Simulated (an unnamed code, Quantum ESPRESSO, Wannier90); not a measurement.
# straight Pt chain, spacing 2.40 Å: Wannier functions and conductance, part 6 of 6

Aim: a Wannier model and the conductance steps that follow from it, for this wire: straight Pt chain, spacing 2.40 Å.

Quantum ESPRESSO 7.5 and Wannier90 3.1.0; plane-wave DFT, PBE, GBRV ultrasoft pseudopotentials; cross-check by the unnamed code with PAW datasets.

So far. Step 9 (Localisation, bands and conductance): Disentanglement stopped at its cap on iterations, so these spreads are not final. Step 9 (Localisation, bands and conductance): At least 1 of the functions sits far from every atom, off the bonds: the outer window has let in states of the vacuum, so the basis is not the atomic one that was projected.

### 13. The same in the unnamed code

A second code with its own PAW datasets, on the same atoms.

Level of this step: plane-wave DFT, PBE, unnamed-code PAW (unnamed code).

System of this step: straight Pt chain, spacing 2.40 Å, 2 periods. The cell holds 2 atoms: 2 Pt. Its edges and angles: a = 8.000 Å, b = 8.000 Å, c = 4.800 Å, α = 90.0°, β = 90.0°, γ = 90.0°. Vacuum lies along a and b. The structure's axis is c.

input.yaml reads:

```yaml
crystal:
  lattice:
    - [8.0, 0.0, 0.0]
    - [0.0, 8.0, 0.0]
    - [0.0, 0.0, 4.8]
  atoms:
    - { symbol: Pt, position: [0.0, 0.0, 0.0] }
    - { symbol: Pt, position: [0.0, 0.0, 0.5] }
kpoints:
  mp_grid: { grid: [1, 1, 16] }
hamiltonian:
  xc: pbe
scf:
  occupations: { method: fermi_dirac, width: 0.05 }
  convergence: { dr2_threshold: 1.0e-08 }
output:
  transmission:
    leads: [[0, 0]]
    e_range: [-4.0, 2.0]
    de: 0.05
    kmesh: [1, 1]
    reduced_basis: true
```

Launch:

```
$ dft run input.yaml --threads 4 --pin off --max-ram 12288MiB --backend cpu --events-out ev --progress --plain --runs-dir out
```

Numbers of over 12 decimals in the logs are rounded to 6 here.

Log:

```text
Engine: dft, x86_64-unknown-linux-gnu
Pseudopotentials: kind: paw
Pseudopotential: Pt, paw, valence charge 18, recommended cutoff 420 eV (normal), Pt.paw
Functional definition: PBE
  parameter kappa = 0.804
  parameter beta = 0.066725
  exchange = pbe_x(kappa = kappa, mu = beta*pi^2/3)
  correlation = pbe_c(beta = beta)
Crystal: 2 atoms, lattice volume = 307.200 Å³
Basis set: ecut = 420 eV, 5977 PW (Γ)
Bands: 22, of which v1, the nominal top of the filled ones, is band 18 counted from 1 (17 counted from 0)
Symmetry: 32 space group operations
Space group: P4/mmm (ITA 123), of the structure as read, at distance tolerance 6.7e-5 Å
k-points: 9 of 16
Non-local potential: Pt, projectors of the file, l = 0: 3, l = 1: 2, l = 2: 2, l = 3: 1
PAW form: soft (Blöchl's): semilocal exchange-correlation on the pseudo side does not see the compensation charge
PAW one-centre angular grid: Pt, 590 points (default); XC on 64 Gauss nodes
Initial density: superposition of atomic densities (neutral atoms: chi_scale 0, normalization atom), corrected by the library's trained network
Initial wavefunctions: pseudopotential atomic-orbital guess
Functional: x = pbe(κ = 0.804, μ = 0.219515), c = pbe(β = 0.066725)
SCF iter   1: F=—  HF=-25040.782783 eV  |F-HF|=—  |Δ(HF+E_count)|=         —  Δρ=4.85e-3  dr2=3.92e-2  ethr=1.77e-3  ⟨swp⟩=6.4  Hψ=933  notcnv=0
preconditioner: auto → LDOS  [metal: Δε(μ)=0.113 eV  Ē_g=4.864 eV  σ=0.050 eV  W_gap=0.41  n_scr=38 (ndim 8)  ℏωp=9.5 eV  f_vac=0.728  D(μ)=3.95/eV (n_scr^D=10)  β→1.0]
SCF iter   2: F=—  HF=-25040.783999 eV  |F-HF|=—  |Δ(HF+E_count)|=   1.22e-3  Δρ=1.40e-3  dr2=1.40e-3  ethr=1.09e-4  ⟨swp⟩=2.3  Hψ=366  notcnv=0
SCF iter   3: F=—  HF=-25040.785514 eV  |F-HF|=—  |Δ(HF+E_count)|=   1.51e-3  Δρ=2.37e-4  dr2=2.21e-4  ethr=3.88e-6  ⟨swp⟩=2.6  Hψ=369  notcnv=0
SCF iter   4: F=—  HF=-25040.785540 eV  |F-HF|=—  |Δ(HF+E_count)|=   2.63e-5  Δρ=9.18e-5  dr2=1.78e-5  ethr=6.14e-7  ⟨swp⟩=2.9  Hψ=381  notcnv=0
SCF iter   5: F=—  HF=-25040.785546 eV  |F-HF|=—  |Δ(HF+E_count)|=   5.69e-6  Δρ=9.50e-6  dr2=4.02e-7  ethr=4.93e-8  ⟨swp⟩=2.1  Hψ=341  notcnv=0
SCF iter   6: F=—  HF=-25040.785675 eV  |F-HF|=—  |Δ(HF+E_count)|=   1.30e-4  Δρ=1.21e-6  dr2=4.20e-9  ethr=2.78e-11  ⟨swp⟩=2.8  Hψ=701  notcnv=0
SCF iter   7: F=-25040.785675 eV  HF=-25040.785675 eV  |F-HF|=1.53e-10  |Δ(HF+E_count)|=   6.92e-9  Δρ=2.08e-7  dr2=1.55e-10  ethr=1.17e-11  ⟨swp⟩=1.0  Hψ=577  notcnv=0
SCF 1 converged in 7 iterations: F = -25040.785675 eV  dr2 = 1.55e-10
  greatest PAW one-centre occupation: 1.000 electrons in one spin orbital (limit 2), on the Pt atom at site 1 (counted from 0), in its partial waves of l = 0
transmission: 6 of 36 steps passed
transmission: 12 of 36 steps passed
[...]
transmission: 36 of 36 steps passed
SCF converged after 7 iterations
Free energy (F): -25040.785675 eV
Harris-Foulkes:  -25040.785675 eV  (|F-HF|=1.53e-10)
Internal energy: -25040.758328 eV  (E = F + TS)
E sigma→0 (E₀):  -25040.772002 eV
Entropy (-TS):   -0.027347 eV (-13.673 meV/atom)
Fermi energy:    -3.317799 eV
--- Per-component energies (eV) ---
  E_band       = -1164.445929
  E_kinetic    = 1271.528098
  E_local      = -11185.616754  (includes V_loc(G=0)·N_el)
  E_nonlocal   = 403.732344
  E_hartree    = 4762.323970
  E_xc         = -517.301010
  E_vxc        = -596.567456  (∫ρ·V_xc dr)
  E_paw        = -18910.399177  (= ΣΔE_a)
  E_vpaw       = -582.171520  (= ΣTr[D̂ρ^β])
  E_aug_tail   = 0.000382  (compensation charges beyond the density's cutoff)
  E_ewald      = -865.026182
  E_smearing   = -0.027347  (= −TS)
  E_closure    = 0.000000  (closes the sum)
  Σ components = -25040.785675   (vs F -25040.785675, Δ=0.00e0)
--- Band table (eV; the first three rows and the last of 9) ---
  k-point 0: bands = [... 14 lower, -3.7443, -3.7439, -3.0275, -2.5466, -2.5466, 0.3173, 0.3173, 1.6708]
  k-point 1: bands = [... 14 lower, -3.7552, -3.7547, -3.0615, -2.6402, -2.6402, 0.3951, 0.3951, 1.3436]
  k-point 2: bands = [... 14 lower, -3.7871, -3.7867, -3.1632, -2.8936, -2.8936, 0.5691, 0.6039, 0.6039]
  k-point 8: bands = [... 14 lower, -4.2788, -4.2788, -4.2776, -4.2776, -3.8103, -3.8103, 2.9087, 2.9087]
--- Transmission ---
  basis      : 561 plane waves across, 6 finite elements along
  points     : 1, standing for a mesh of 1 x 1
  energies   : 121 from -4.000000 to 2.000000 eV about the Fermi level, 0.050000 eV apart; the leads are filled to 0.000000 eV, and channels, transmission and decay are at 0.000000 eV
  crystal 0  : Pt2, at the sites [0, 0], period 4.8000 Å: whole cells are its period
    offset         : up to 0.0000 Å between an atom of the period and one for which it stands
    channels       : 4.000000e0 a spin
    conductance    : none, the energies end too early or step too widely for 300 K: set another output.transmission.e_range or a lower de, or, where they end at an eighth of basis.ecutwfc, a higher one
```

Run time: 9.2 s. Hardware: 4 threads of Intel Xeon at 2.60GHz (Ice Lake), shared host; peak memory 0.58 GiB.

Numbers from this step:

```
free energy                                : -25040.7857 eV
energy at zero smearing                    : -25040.7720 eV
smearing term TS                           : 0.02735 eV
Fermi energy                               : -3.318 eV
symmetry operations                        : 32
lead channels at the Fermi level, one spin : 4
```

Per spin. The open channels by energy, zero at the Fermi level:

| energy (eV) | open channels |
| --- | --- |
| -4.0000 | 1 |
| -3.7500 | 3 |
| -3.5000 | 3 |
| -3.2500 | 3 |
| -3.0000 | 3 |
| -2.7500 | 3 |
| -2.5000 | 3 |
| -2.2500 | 3 |
| -2.0000 | 3 |
| -1.7500 | 3 |
| -1.5000 | 4 |
| -1.2500 | 6 |
| -1.0000 | 6 |
| -0.7500 | 6 |
| -0.5000 | 6 |
| -0.2500 | 4 |
| 0.0000 | 4 |
| 0.2500 | 4 |
| 0.5000 | 3 |
| 0.7500 | 3 |
| 1.0000 | 1 |
| 1.2500 | 1 |
| 1.5000 | 1 |
| 1.7500 | 1 |
| 2.0000 | 1 |

### 14. The arithmetic

4 channels × 77.48 µS = 310 µS, a two-terminal resistance of 12.906/4 = 3.23 kΩ whatever the wire's length, as long as nothing scatters.

### 15. Results

```yaml
open_channels_at_the_fermi_level_per_spin: 4
total_spread: 11.7 Å²
gauge_invariant_spread: 9.57 Å²
largest_band_misfit_in_the_frozen_window: 0.0524 eV
channels_at_the_fermi_level_by_dft: 4
```

In words: The wire offers 4 channels per spin at the Fermi level. Between -4 and 1.5 eV the channel count from Wannier functions equals that from the unnamed code's layer matching at 96 % of the energies; outside the frozen window the Wannier bands are not held to the plane-wave ones. The interpolated bands miss plane-wave levels by up to 0.05 eV between mesh points, so steps of the conductance can sit that far off. Disentanglement stopped at its cap on iterations, so the spreads are not final; the frozen states are kept all the same. At least one function lies in the vacuum, so the spreads don't describe atomic orbitals, though the frozen bands are still reproduced. The wire is perfect, so the conductance only counts bands: each channel, with its partner of the other spin, carries G₀ = 2e²/h. It was run without spin polarisation, which was not tested. Spin-orbit coupling is left out; depending on the atoms that carry the levels of interest, it can split and shift them by tenths of an eV to an eV or more.

[Logs are printed without paths, hosts, clocks, repeated set-up lines and the standing remarks that a program may print on its own settings, such as how far it seeks lower states.]

[Hosts, paths, dates, database ids (printed as entryN), source tags and the programs' standing remarks are cut or masked in the printed files.]

[Maps of the electrostatic potential energy from the unnamed code leave out the sawtooth potential of an applied field or a dipole correction, so their vacuum need not be flat; planar profiles and work functions include it.]
